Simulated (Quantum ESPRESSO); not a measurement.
# Ag3SF (invented, antiperovskite type): band edges, effective masses and transport, part 2 of 7

Aim: where do the bands of Ag3SF (invented, antiperovskite type) have their extrema, how heavy are electrons and holes, and what Seebeck coefficient follows?

Quantum ESPRESSO 7.5; DFT PBEsol, scalar-relativistic, plane waves, GBRV ultrasoft pseudopotentials.

So far. Step 2 (A first look on a coarse mesh): The cell starts stretched (-6.8 GPa), and the mesh shows no gap.

## 3. Relaxing the structure

Gaps and masses hang on the geometry, which is therefore relaxed at this level first.

File relax.in:

```
&control
   calculation = 'vc-relax'
   prefix = 'x'
   outdir = './tmp'
   pseudo_dir = './pseudo'
   tprnfor = .true.
   tstress = .true.
   forc_conv_thr = 2.0d-05
   etot_conv_thr = 1.0d-07
   nstep = 40
/
&system
   ibrav = 0
   nat = 5
   ntyp = 3
   ecutwfc = 45.0
   ecutrho = 270.0
   occupations = 'smearing'
   smearing = 'mv'
   degauss = 0.02
/
&electrons
   conv_thr = 1.0d-11
   mixing_beta = 0.7
   electron_maxstep = 100
/
&ions
/
&cell
   press_conv_thr = 0.1
/
ATOMIC_SPECIES
 F      18.9984  F.upf
 S      32.0600  S.upf
 Ag    107.8682  Ag.upf
CELL_PARAMETERS angstrom
     5.980000000    0.000000000    0.000000000
     0.000000000    5.980000000    0.000000000
     0.000000000    0.000000000    5.980000000
ATOMIC_POSITIONS crystal
 F      0.000000000   0.000000000   0.000000000
 S      0.500000000   0.500000000   0.500000000
 Ag     0.500000000   0.500000000   0.000000000
 Ag     0.500000000   0.000000000   0.500000000
 Ag     0.000000000   0.500000000   0.500000000
K_POINTS automatic
 6 6 6 0 0 0
```

On the command line:

```console
> OMP_NUM_THREADS=1 mpirun -n 4 pw.x -nk 4 -in relax.in > relax.out
```

Output:

```text
[banner, memory and clock lines left out]
Program PWSCF v.7.5

     Message from routine setup:
     using ibrav=0 with symmetry is DISCOURAGED, use correct ibrav instead

     G-vector sticks info

     bravais-lattice index     =            0
     lattice parameter (alat)  =      11.3006  a.u.
     unit-cell volume          =    1443.1124 (a.u.)^3
     number of atoms/cell      =            5
     number of atomic types    =            3
     number of electrons       =        70.00
     number of Kohn-Sham states=           42
     kinetic-energy cutoff     =      45.0000  Ry
     charge density cutoff     =     270.0000  Ry
     scf convergence threshold =      1.0E-11
     mixing beta               =       0.7000
     number of iterations used =            8  plain     mixing
     energy convergence thresh.=      1.0E-07
     force convergence thresh. =      2.0E-05
     press convergence thresh. =      1.0E-01
     Exchange-correlation= SLA  PW   PSX  PSC
                           (   1   4  10   8   0   0   0)
     nstep                     =           40

     celldm(1)=  11.300562  celldm(2)=   0.000000  celldm(3)=   0.000000
     celldm(4)=   0.000000  celldm(5)=   0.000000  celldm(6)=   0.000000

     crystal axes: (cart. coord. in units of alat)
               a(1) = (   1.000000   0.000000   0.000000 )
               a(2) = (   0.000000   1.000000   0.000000 )
               a(3) = (   0.000000   0.000000   1.000000 )

     reciprocal axes: (cart. coord. in units 2 pi/alat)
               b(1) = (  1.000000  0.000000  0.000000 )
               b(2) = (  0.000000  1.000000  0.000000 )
               b(3) = (  0.000000  0.000000  1.000000 )

     PseudoPot. # 1 for F  read from file:
     ./pseudo/F.upf
     Pseudo is Ultrasoft, Zval =  7.0
     Using radial grid of  799 points,  4 beta functions with:
                l(1) =   0
                l(2) =   0
                l(3) =   1
                l(4) =   1
     Q(r) pseudized with  8 coefficients,  rinner =    0.950   0.950   0.950

     PseudoPot. # 2 for S  read from file:
     ./pseudo/S.upf
     Pseudo is Ultrasoft + core correction, Zval =  6.0
     Using radial grid of  907 points,  6 beta functions with:
                l(1) =   0
                l(2) =   0
                l(3) =   1
                l(4) =   1
                l(5) =   2
                l(6) =   2
     Q(r) pseudized with  8 coefficients,  rinner =    1.300   1.300   1.300
                                                       1.300   1.300

     PseudoPot. # 3 for Ag read from file:
     ./pseudo/Ag.upf
     Pseudo is Ultrasoft + core correction, Zval = 19.0
     Using radial grid of  887 points,  6 beta functions with:
                l(1) =   0
                l(2) =   0
                l(3) =   1
                l(4) =   1
                l(5) =   2
                l(6) =   2
     Q(r) pseudized with  6 coefficients,  rinner =    1.300   1.300   1.300
                                                       1.300   1.300

     atomic species   valence    mass     pseudopotential
     F                 7.00    18.99840     F ( 1.00)
     S                 6.00    32.06000     S ( 1.00)
     Ag               19.00   107.86820     Ag( 1.00)

     48 Sym. Ops., with inversion, found

   Cartesian axes

     site n.     atom                  positions (alat units)
         1        F      tau(   1) = (   0.0000000   0.0000000   0.0000000  )
         2        S      tau(   2) = (   0.5000000   0.5000000   0.5000000  )
         3        Ag     tau(   3) = (   0.5000000   0.5000000   0.0000000  )
         4        Ag     tau(   4) = (   0.5000000   0.0000000   0.5000000  )
         5        Ag     tau(   5) = (   0.0000000   0.5000000   0.5000000  )

     number of k points=    20  Marzari-Vanderbilt smearing, width (Ry)=  0.0200
                       cart. coord. in units 2pi/alat
        k(    1) = (   0.0000000   0.0000000   0.0000000), wk =   0.0092593
        k(    2) = (   0.0000000   0.0000000   0.1666667), wk =   0.0555556
        k(    3) = (   0.0000000   0.0000000   0.3333333), wk =   0.0555556
        k(    4) = (   0.0000000   0.0000000  -0.5000000), wk =   0.0277778
        k(    5) = (   0.0000000   0.1666667   0.1666667), wk =   0.1111111
        k(    6) = (   0.0000000   0.1666667   0.3333333), wk =   0.2222222
        k(    7) = (   0.0000000   0.1666667  -0.5000000), wk =   0.1111111
        k(    8) = (   0.0000000   0.3333333   0.3333333), wk =   0.1111111
        k(    9) = (   0.0000000   0.3333333  -0.5000000), wk =   0.1111111
        k(   10) = (   0.0000000  -0.5000000  -0.5000000), wk =   0.0277778
        k(   11) = (   0.1666667   0.1666667   0.1666667), wk =   0.0740741
        k(   12) = (   0.1666667   0.1666667   0.3333333), wk =   0.2222222
        k(   13) = (   0.1666667   0.1666667  -0.5000000), wk =   0.1111111
        k(   14) = (   0.1666667   0.3333333   0.3333333), wk =   0.2222222
        k(   15) = (   0.1666667   0.3333333  -0.5000000), wk =   0.2222222
        k(   16) = (   0.1666667  -0.5000000  -0.5000000), wk =   0.0555556
[...]
Dense  grid:   108143 G-vectors     FFT dimensions: (  60,  60,  60)

     Smooth grid:    58893 G-vectors     FFT dimensions: (  50,  50,  50)

     Initial potential from superposition of free atoms

     starting charge      68.4998, renormalised to      70.0000
     Starting wfcs are   47 randomized atomic wfcs

     per-process dynamical memory:   104.0 Mb

     Self-consistent Calculation

     iteration #  1     ecut=    45.00 Ry     beta= 0.70
     Davidson diagonalization with overlap
     ethr =  1.00E-02,  avg # of iterations =  2.0

     total energy              =    -956.06615481 Ry
     estimated scf accuracy    <       4.27991930 Ry

     iteration #  2     ecut=    45.00 Ry     beta= 0.70
     Davidson diagonalization with overlap
     ethr =  6.11E-03,  avg # of iterations =  2.0

     total energy              =    -953.86833505 Ry
     estimated scf accuracy    <      28.89072555 Ry

     iteration #  3     ecut=    45.00 Ry     beta= 0.70
     Davidson diagonalization with overlap
     ethr =  6.11E-03,  avg # of iterations =  2.0

     total energy              =    -958.34365679 Ry
     estimated scf accuracy    <       5.04905221 Ry

     iteration #  4     ecut=    45.00 Ry     beta= 0.70
     Davidson diagonalization with overlap
     ethr =  6.11E-03,  avg # of iterations =  2.0

     WARNING: integrated charge=    70.00001317, expected=    70.00000000

     total energy              =    -958.83715903 Ry
[...]
F                 7.00    18.99840     F ( 1.00)
     S                 6.00    32.06000     S ( 1.00)
     Ag               19.00   107.86820     Ag( 1.00)

     48 Sym. Ops., with inversion, found

   Cartesian axes

     site n.     atom                  positions (alat units)
         1        F      tau(   1) = (   0.0000000   0.0000000   0.0000000  )
         2        S      tau(   2) = (   0.3882458   0.3882458   0.3882458  )
         3        Ag     tau(   3) = (   0.3882458   0.3882458   0.0000000  )
         4        Ag     tau(   4) = (   0.3882458   0.0000000   0.3882458  )
         5        Ag     tau(   5) = (   0.0000000   0.3882458   0.3882458  )

     number of k points=    20  Marzari-Vanderbilt smearing, width (Ry)=  0.0200
                       cart. coord. in units 2pi/alat
[...]
k(   13) = (   0.2146407   0.2146407  -0.6439220), wk =   0.1111111
        k(   14) = (   0.2146407   0.4292814   0.4292814), wk =   0.2222222
        k(   15) = (   0.2146407   0.4292814  -0.6439220), wk =   0.2222222
        k(   16) = (   0.2146407  -0.6439220  -0.6439220), wk =   0.0555556
        k(   17) = (   0.4292814   0.4292814   0.4292814), wk =   0.0740741
        k(   18) = (   0.4292814   0.4292814  -0.6439220), wk =   0.1111111
        k(   19) = (   0.4292814  -0.6439220  -0.6439220), wk =   0.0555556
        k(   20) = (  -0.6439220  -0.6439220  -0.6439220), wk =   0.0092593

     Dense  grid:    50685 G-vectors     FFT dimensions: (  45,  45,  45)

     Smooth grid:    27609 G-vectors     FFT dimensions: (  40,  40,  40)

     Initial potential from superposition of free atoms

     starting charge      68.4998, renormalised to      70.0000
     Starting wfcs are   47 randomized atomic wfcs

     per-process dynamical memory:    56.2 Mb

     Self-consistent Calculation

[...]
WARNING: integrated charge=    70.00000866, expected=    70.00000000

[...]
WARNING: integrated charge=    70.00000705, expected=    70.00000000

     total energy              =    -959.08726245 Ry
[...]
iteration # 10     ecut=    45.00 Ry     beta= 0.70
     Davidson diagonalization with overlap
     ethr =  8.38E-08,  avg # of iterations =  2.1

     total energy              =    -959.08727387 Ry
     estimated scf accuracy    <       0.00000095 Ry

     iteration # 11     ecut=    45.00 Ry     beta= 0.70
     Davidson diagonalization with overlap
     ethr =  1.36E-09,  avg # of iterations =  4.0

     total energy              =    -959.08727304 Ry
     estimated scf accuracy    <       0.00000782 Ry

     iteration # 12     ecut=    45.00 Ry     beta= 0.70
     Davidson diagonalization with overlap
     ethr =  1.36E-09,  avg # of iterations =  2.8

     total energy              =    -959.08727437 Ry
     estimated scf accuracy    <          5.2E-09 Ry

     iteration # 13     ecut=    45.00 Ry     beta= 0.70
     Davidson diagonalization with overlap
     ethr =  7.47E-12,  avg # of iterations =  3.7

     total energy              =    -959.08727437 Ry
     estimated scf accuracy    <       0.00000002 Ry

     iteration # 14     ecut=    45.00 Ry     beta= 0.70
     Davidson diagonalization with overlap
     ethr =  7.47E-12,  avg # of iterations =  2.0

     total energy              =    -959.08727437 Ry
     estimated scf accuracy    <          1.2E-09 Ry

     iteration # 15     ecut=    45.00 Ry     beta= 0.70
     Davidson diagonalization with overlap
     ethr =  1.78E-12,  avg # of iterations =  2.0

     total energy              =    -959.08727437 Ry
     estimated scf accuracy    <          2.1E-12 Ry

     iteration # 16     ecut=    45.00 Ry     beta= 0.70
     Davidson diagonalization with overlap
     ethr =  1.00E-13,  avg # of iterations =  1.9

     total energy              =    -959.08727437 Ry
     estimated scf accuracy    <          1.7E-13 Ry

     iteration # 17     ecut=    45.00 Ry     beta= 0.70
     Davidson diagonalization with overlap
     ethr =  1.00E-13,  avg # of iterations =  1.0

     End of self-consistent calculation

[...]
k = 0.0000 0.0000 0.4293 (  3451 PWs)   bands (ev):

[...]
k = 0.0000 0.0000-0.6439 (  3450 PWs)   bands (ev):

[...]
k = 0.0000 0.2146 0.2146 (  3465 PWs)   bands (ev):

[...]
k = 0.0000 0.2146 0.4293 (  3447 PWs)   bands (ev):

[...]
k = 0.0000 0.2146-0.6439 (  3438 PWs)   bands (ev):

[...]
k = 0.0000 0.4293 0.4293 (  3437 PWs)   bands (ev):

[...]
k = 0.0000 0.4293-0.6439 (  3442 PWs)   bands (ev):

[...]
k = 0.0000-0.6439-0.6439 (  3468 PWs)   bands (ev):

[...]
k = 0.2146 0.2146 0.2146 (  3440 PWs)   bands (ev):

[...]
k = 0.2146 0.2146 0.4293 (  3438 PWs)   bands (ev):

[...]
k = 0.2146 0.2146-0.6439 (  3458 PWs)   bands (ev):

[...]
15.3115  17.6789

          k = 0.2146 0.4293 0.4293 (  3445 PWs)   bands (ev):

[...]
14.3333  17.6941

          k = 0.2146 0.4293-0.6439 (  3448 PWs)   bands (ev):

[...]
15.4438  17.5012

          k = 0.2146-0.6439-0.6439 (  3432 PWs)   bands (ev):

[...]
15.5109  17.5327

          k = 0.4293 0.4293 0.4293 (  3452 PWs)   bands (ev):

[...]
13.9154  19.0309

          k = 0.4293 0.4293-0.6439 (  3424 PWs)   bands (ev):

[...]
15.7210  17.3304

          k = 0.4293-0.6439-0.6439 (  3452 PWs)   bands (ev):

[...]
1.3818   4.7309   4.7309   4.7593   4.7593   4.8125   4.8262   4.8459
     5.4946   5.5792   5.5905   5.5905   5.6540   6.7896   6.7896   7.0638
     7.9752   8.1169   8.1169  11.2584  12.0326  12.0326  13.6914  15.8357
    15.8357  17.2228

          k =-0.6439-0.6439-0.6439 (  3448 PWs)   bands (ev):

   -82.5451 -82.5451 -82.5451 -46.2879 -46.2518 -46.2518 -45.9876 -45.9876
   -45.9876 -45.9689 -45.9689 -45.9689 -10.9180  -5.1388   0.9886   0.9886
     0.9886   4.7557   4.7557   4.7557   4.7749   4.7749   4.7749   4.8283
     5.5760   5.5760   5.7221   5.7221   5.7221   6.9000   6.9000   6.9000
     8.1135   8.1135   8.1135  11.4747  11.4747  11.4747  15.9645  15.9645
    15.9645  16.9818

     the Fermi energy is     9.2201 ev

!    total energy              =    -959.08727437 Ry
     estimated scf accuracy    <          3.9E-15 Ry
     smearing contrib. (-TS)   =       0.00000007 Ry
     internal energy E=F+TS    =    -959.08727444 Ry

     The total energy is F=E-TS. E is the sum of the following terms:
     one-electron contribution =    -575.66693546 Ry
     hartree contribution      =     309.82420196 Ry
     xc contribution           =    -103.65354430 Ry
     ewald contribution        =    -589.59099664 Ry

     convergence has been achieved in  17 iterations

     Forces acting on atoms (cartesian axes, Ry/au):

     atom    1 type  1   force =     0.00000000    0.00000000    0.00000000
     atom    2 type  2   force =     0.00000000    0.00000000    0.00000000
     atom    3 type  3   force =     0.00000000    0.00000000    0.00000000
     atom    4 type  3   force =     0.00000000    0.00000000    0.00000000
     atom    5 type  3   force =     0.00000000    0.00000000    0.00000000

     Total force =     0.000000     Total SCF correction =     0.000000

     Computing stress (Cartesian axis) and pressure

          total   stress  (Ry/bohr**3)                   (kbar)     P=       -0.02
  -0.00000011   0.00000000   0.00000000           -0.02        0.00        0.00
   0.00000000  -0.00000011   0.00000000            0.00       -0.02        0.00
   0.00000000   0.00000000  -0.00000011            0.00        0.00       -0.02

     XML data file, charge density, pseudopotentials, collected wavefunctions
```

Run time: 8 min. Hardware: 4 MPI ranks of Arm Neoverse V1, shared host; peak memory 0.24 GiB.

The steps of the relaxation:

| step | energy less that of the first step (eV) | largest force (eV/Å) | volume (Å³) |
| --- | --- | --- | --- |
| 1 | 0.0000 | 0.0000 | 213.85 |
| 2 | -0.3118 | 0.0000 | 206.56 |
| 3 | -0.7819 | 0.0000 | 195.95 |
| 4 | -1.4903 | 0.0000 | 180.72 |
| 5 | -2.5627 | 0.0000 | 159.38 |
| 6 | -4.1484 | 0.0000 | 130.64 |
| 7 | -5.2877 | 0.0000 | 94.35 |
| 8 | -5.3313 | 0.0000 | 104.43 |
| 9 | -5.3672 | 0.0000 | 100.63 |
| 10 | -5.3678 | 0.0000 | 100.07 |
| 11 | -5.3678 | 0.0000 | 100.12 |
| 12 | -5.3678 | 0.0000 | 100.12 |
| 13 | -5.1142 | 0.0000 | 100.12 |

| cell as run | before | after | change |
| --- | --- | --- | --- |
| a (Å) | 5.980 | 4.643 | -22.4 % |
| b (Å) | 5.980 | 4.643 | -22.4 % |
| c (Å) | 5.980 | 4.643 | -22.4 % |
| volume (Å³/atom) | 42.77 | 20.02 | -53.2 % |

Numbers from this step:

| Quantity | Value |
| --- | --- |
| free energy | -13049.0471 eV |
| energy per atom | -2609.8094 eV |
| volume per atom | 20.02 Å³ |
| pressure | -0.002 GPa |
| gap on the ground-state mesh | 1.626 eV |

The cell shrank by 53.2 % in volume.

[end of part 2 of 7]

[Launcher and loader lines and one remark on files are left out of these logs.]

[Logs are printed without paths, hosts, clocks, repeated set-up lines and the standing remarks that a program may print on its own settings, such as how far it seeks lower states.]

[Hosts, paths, dates, database ids (printed as entryN), source tags and the programs' standing remarks are cut or masked in the printed files.]
